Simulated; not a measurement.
Computed results, one entry a study.

### A ladder of settings on Zr2CO2 MXene, 4 layers (80 atoms)

The cell holds 80 atoms: 16 C, 32 Zr and 32 O. Its edges and angles: a = 6.752 Å, b = 6.752 Å, c = 40.780 Å, α = 90.0°, β = 90.0°, γ = 120.0°. It derives from Zr2CO2 (Zr2CO2 MXene). 4 layers of Zr2CO2 MXene (a = 3.31 A), 2 x 2 cells, biaxial strain +2 %, every second layer slid by 0.333 of a1 + 2 a2; facing atoms 2.84, 2.72, 2.82 A apart; 14 A of vacuum. Regions: layer 1, 20 atoms (4 C, 8 Zr and 8 O); layer 2, 20 atoms (4 C, 8 Zr and 8 O); layer 3, 20 atoms (4 C, 8 Zr and 8 O); layer 4, 20 atoms (4 C, 8 Zr and 8 O). Vacuum lies along c.

```
method                                           : Kohn-Sham DFT, PBE+D4, PAW (set soft_2), plane waves
program                                          : unnamed code
settings of one run                              : cutoff 420 eV, 2×2×1 k-mesh, fixed occupations
cost                                             : 5 runs, 21 min in all on 4 threads of Arm Neoverse V1, shared host (the runs of this entry)
notes                                            : The program’s warnings: slots ram shed and xc potential rough in thin density. The potential stands 5.40 eV above the highest filled level over the upper face and 5.44 eV under the lower one, a reading of the ionisation potential at this level on the run’s k-points, but a rough one: there is no dipole correction, and the values are taken inside the vacuum, not at the faces. The geometry was built by rule and isn’t relaxed at this level: its force components are 0.42 eV/Å r.m.s.
free energy per atom                             : -1952.0558 eV/atom
r.m.s. force component                           : 0.4165 eV/Å
spacing of highest filled and lowest empty level : 0.8158 eV
potential in mid-vacuum, over the Fermi level    : 5.417 eV
wall time of the 5 DFT runs                      : 21 min
```

Tightening the reference moves its forces by 0.13 % with a cutoff of 600 eV, 0.49 % with cutting off the images along the normal and 0.001 % with the preset high at the same cutoff, within the tolerance. No finished run tests a denser k-mesh on its own, so convergence there is open. Of the other numerical variants, Γ point alone (42 %) lies over 1 %. The highest filled and lowest empty levels differ by 0.816 eV on the run's k-points; the mesh holds the band edges only if they fold onto it, so the gap at this level can be narrower or closed, while semilocal functionals tend to narrow gaps against experiment.

[Logs are printed without paths, hosts, clocks, repeated set-up lines and the standing remarks that a program may print on its own settings, such as how far it seeks lower states.]

[Hosts, paths, dates, database ids (printed as entryN), source tags and the programs' standing remarks are cut or masked in the printed files.]
